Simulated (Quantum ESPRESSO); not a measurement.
# 1T-BiTeI, 1 layer: a series in biaxial strain, part 8 of 10

What law, if any, do the results for 1T-BiTeI, 1 layer follow against biaxial strain?

Quantum ESPRESSO 7.5; plane-wave DFT, PBE, GBRV ultrasoft pseudopotentials.

So far. Step 9 (Relaxing the ions, -3 %): The relaxation lowers the energy by 8 meV an atom. Step 12 (Relaxation with pw.x, 3 %): The relaxation lowers the energy by 6 meV an atom.

### 13. Self-consistent run, 3 %

m7.scf.in reads:

```
&control
  prefix = 'm7.scf'
  outdir = './out'
  pseudo_dir = './pseudo'
  calculation = 'scf'
  tprnfor = .true.
  tefield = .true.
  dipfield = .true.
/
&system
  ibrav = 0
  nat = 3
  ntyp = 3
  ecutwfc = 40
  ecutrho = 200
  occupations = 'smearing'
  smearing = 'fd'
  degauss = 0.002
  edir = 3
  emaxpos = 0.97
  eopreg = 0.04
  eamp = 0.0
  nbnd = 18
/
&electrons
  conv_thr = 1e-09
  mixing_beta = 0.4
  electron_maxstep = 120
  mixing_mode = 'plain'
/
ATOMIC_SPECIES
  I   126.9045  i_pbe_v1.uspp.F.UPF
  Bi  208.9804  bi_pbe_v1.uspp.F.UPF
  Te  127.6000  te_pbe_v1.uspp.F.UPF
CELL_PARAMETERS angstrom
  4.55321358954000 0.00000000000000 0.00000000000000
  -2.27660679477000 3.94319863776000 0.00000000000000
  0.00000000000000 0.00000000000000 18.22564813900000
ATOMIC_POSITIONS crystal
  I   0.666666666700 0.333333333300 0.397943917700
  Bi  0.000000000000 0.000000000000 0.507988715200
  Te  0.333333333300 0.666666666700 0.598030930100
K_POINTS automatic
  12 12 1 0 0 0
```

Launch:

```
$ OMP_NUM_THREADS=1 mpirun -n 8 pw.x -nk 8 -in m7.scf.in > m7.scf.out
```

What it wrote:

```text
[banner, memory and clock lines left out]
Program PWSCF v.7.5 starts
[...]
number of electrons       =        28.00
     number of Kohn-Sham states=           18
     kinetic-energy cutoff     =      40.0000  Ry
     charge density cutoff     =     200.0000  Ry
[...]
number of k points=    74  Fermi-Dirac smearing, width (Ry)=  0.0020
[...]
Dense  grid:   105581 G-vectors     FFT dimensions: (  40,  40, 160)
[...]
negative rho (up, down):  4.799E-02 0.000E+00
[...]
Starting wfcs are   17 randomized atomic wfcs +    1 random wfcs
[...]
negative rho (up, down):  4.568E-02 0.000E+00
[...]
estimated scf accuracy    <       0.48955766 Ry
[...]
negative rho (up, down):  4.606E-02 0.000E+00
[...]
estimated scf accuracy    <       2.32352164 Ry
[...]
negative rho (up, down):  4.602E-02 0.000E+00
[...]
estimated scf accuracy    <       0.13540825 Ry
[...]
negative rho (up, down):  4.600E-02 0.000E+00
[...]
estimated scf accuracy    <       0.01087590 Ry
[...]
negative rho (up, down):  4.627E-02 0.000E+00
[...]
estimated scf accuracy    <       0.00104870 Ry
[...]
negative rho (up, down):  4.628E-02 0.000E+00
[...]
estimated scf accuracy    <       0.00064829 Ry
[...]
negative rho (up, down):  4.629E-02 0.000E+00
[...]
estimated scf accuracy    <       0.00003908 Ry
[...]
negative rho (up, down):  4.628E-02 0.000E+00
[...]
estimated scf accuracy    <       0.00000322 Ry
[...]
negative rho (up, down):  4.628E-02 0.000E+00
[...]
estimated scf accuracy    <       0.00000100 Ry
[...]
negative rho (up, down):  4.628E-02 0.000E+00
[...]
estimated scf accuracy    <       0.00000049 Ry
[...]
negative rho (up, down):  4.628E-02 0.000E+00
[...]
Total length         33.0638 bohr
[...]
estimated scf accuracy    <          9.7E-09 Ry
[...]
negative rho (up, down):  4.627E-02 0.000E+00
[...]
Computed dipole along edir(3) :
        Dipole                0.0618 Ry au,          0.1572 Debye
        Dipole field          0.0004 Ry au,
        Potential amp.       -0.0233 Ry
        Total length         33.0638 bohr
[...]
the Fermi energy is    -1.3510 ev
!    total energy              =    -277.50217591 Ry
     estimated scf accuracy    <          4.9E-10 Ry
     smearing contrib. (-TS)   =      -0.00000000 Ry
     internal energy E=F+TS    =    -277.50217591 Ry
[...]
one-electron contribution =    -547.71448830 Ry
     hartree contribution      =     279.72794146 Ry
     xc contribution           =    -127.33887467 Ry
     ewald contribution        =     117.82322383 Ry
     electric field correction =       0.00002177 Ry
     convergence has been achieved in  12 iterations
     negative rho (up, down):  4.627E-02 0.000E+00
[...]
Total force =     0.000371     Total SCF correction =     0.000028
[...]
```

It took 36 s on 8 MPI ranks of Arm Neoverse V2, shared host; peak memory 1.2 GiB; 4.8 min of CPU time.

Numbers from this step:

```
free energy                          : -3775.6094 eV
Fermi energy                         : -1.351 eV
dipole along the normal              : 0.03273 e·Å
valence top, on the run's zero       : -2.129 eV
conduction bottom, on the run's zero : -0.7951 eV
gap by band count                    : 1.334 eV
```

### 14. SCF with pw.x, 3 %

Level of this step: plane-wave DFT, PBE, PseudoDojo fully relativistic norm-conserving pseudopotentials (Quantum ESPRESSO 7.5).

m7.soc.in reads:

```
&control
  prefix = 'm7.soc'
  outdir = './out'
  pseudo_dir = './pseudo'
  calculation = 'scf'
  tprnfor = .true.
/
&system
  ibrav = 0
  nat = 3
  ntyp = 3
  ecutwfc = 68
  ecutrho = 272
  occupations = 'smearing'
  smearing = 'fd'
  degauss = 0.002
  noncolin = .true.
  lspinorb = .true.
  nbnd = 44
/
&electrons
  conv_thr = 1e-07
  mixing_beta = 0.4
  electron_maxstep = 120
  mixing_mode = 'plain'
/
ATOMIC_SPECIES
  I   126.9045  I.dojo-fr-pbe-0.4-standard.upf
  Bi  208.9804  Bi.dojo-fr-pbe-0.4-standard.upf
  Te  127.6000  Te.dojo-fr-pbe-0.4-standard.upf
CELL_PARAMETERS angstrom
  4.55321358954000 0.00000000000000 0.00000000000000
  -2.27660679477000 3.94319863776000 0.00000000000000
  0.00000000000000 0.00000000000000 18.22564813900000
ATOMIC_POSITIONS crystal
  I   0.666666666700 0.333333333300 0.397943917700
  Bi  0.000000000000 0.000000000000 0.507988715200
  Te  0.333333333300 0.666666666700 0.598030930100
K_POINTS automatic
  6 6 1 0 0 0
```

Launch:

```
$ OMP_NUM_THREADS=1 mpirun -n 8 pw.x -nk 2 -in m7.soc.in > m7.soc.out
```

What it wrote:

```text
[banner, memory and clock lines left out]
Program PWSCF v.7.5 starts
[...]
Message from routine setup:
[...]
number of electrons       =        38.00
     number of Kohn-Sham states=           44
     kinetic-energy cutoff     =      68.0000  Ry
     charge density cutoff     =     272.0000  Ry
[...]
number of k points=     7  Fermi-Dirac smearing, width (Ry)=  0.0020
[...]
Dense  grid:   167461 G-vectors     FFT dimensions: (  45,  45, 192)
[...]
negative rho (up, down):  5.427E-05 0.000E+00
     Starting wfcs are   44 randomized atomic wfcs
[...]
negative rho (up, down):  2.796E-05 0.000E+00
[...]
estimated scf accuracy    <       0.06605423 Ry
[...]
negative rho (up, down):  1.871E-05 0.000E+00
[...]
estimated scf accuracy    <       0.01924533 Ry
[...]
negative rho (up, down):  1.260E-05 0.000E+00
[...]
estimated scf accuracy    <       0.00622097 Ry
[...]
negative rho (up, down):  4.075E-06 0.000E+00
[...]
estimated scf accuracy    <       0.00646937 Ry
[...]
negative rho (up, down):  2.702E-07 0.000E+00
[...]
estimated scf accuracy    <       0.00017133 Ry
[...]
negative rho (up, down):  1.396E-08 0.000E+00
[...]
estimated scf accuracy    <       0.00002429 Ry
[...]
estimated scf accuracy    <       0.00000154 Ry
[...]
estimated scf accuracy    <       0.00000097 Ry
[...]
the Fermi energy is    -1.3423 ev
!    total energy              =    -399.37639367 Ry
     estimated scf accuracy    <       0.00000004 Ry
     smearing contrib. (-TS)   =      -0.00000007 Ry
     internal energy E=F+TS    =    -399.37639359 Ry
[...]
one-electron contribution =   -1038.51828656 Ry
     hartree contribution      =     523.33561396 Ry
     xc contribution           =    -100.13999038 Ry
     ewald contribution        =     215.94626939 Ry
     convergence has been achieved in   9 iterations
[...]
Total force =     0.006716     Total SCF correction =     0.000265
[...]
```

Elapsed: 34 s, on 8 MPI ranks; peak memory 1.4 GiB.

Numbers from this step:

- free energy: -5433.7927 eV
- Fermi energy: -1.342 eV
- valence top, on the run's zero: -1.659 eV
- conduction bottom, on the run's zero: -1.056 eV
- gap by band count: 0.6025 eV

[end of part 8 of 10]

[Logs are printed without paths, hosts, clocks, repeated set-up lines and the standing remarks that a program may print on its own settings, such as how far it seeks lower states.]

[Hosts, paths, dates, database ids (printed as entryN), source tags and the programs' standing remarks are cut or masked in the printed files.]

[Maps of the electrostatic potential energy from the unnamed code leave out the sawtooth potential of an applied field or a dipole correction, so their vacuum need not be flat; planar profiles and work functions include it.]
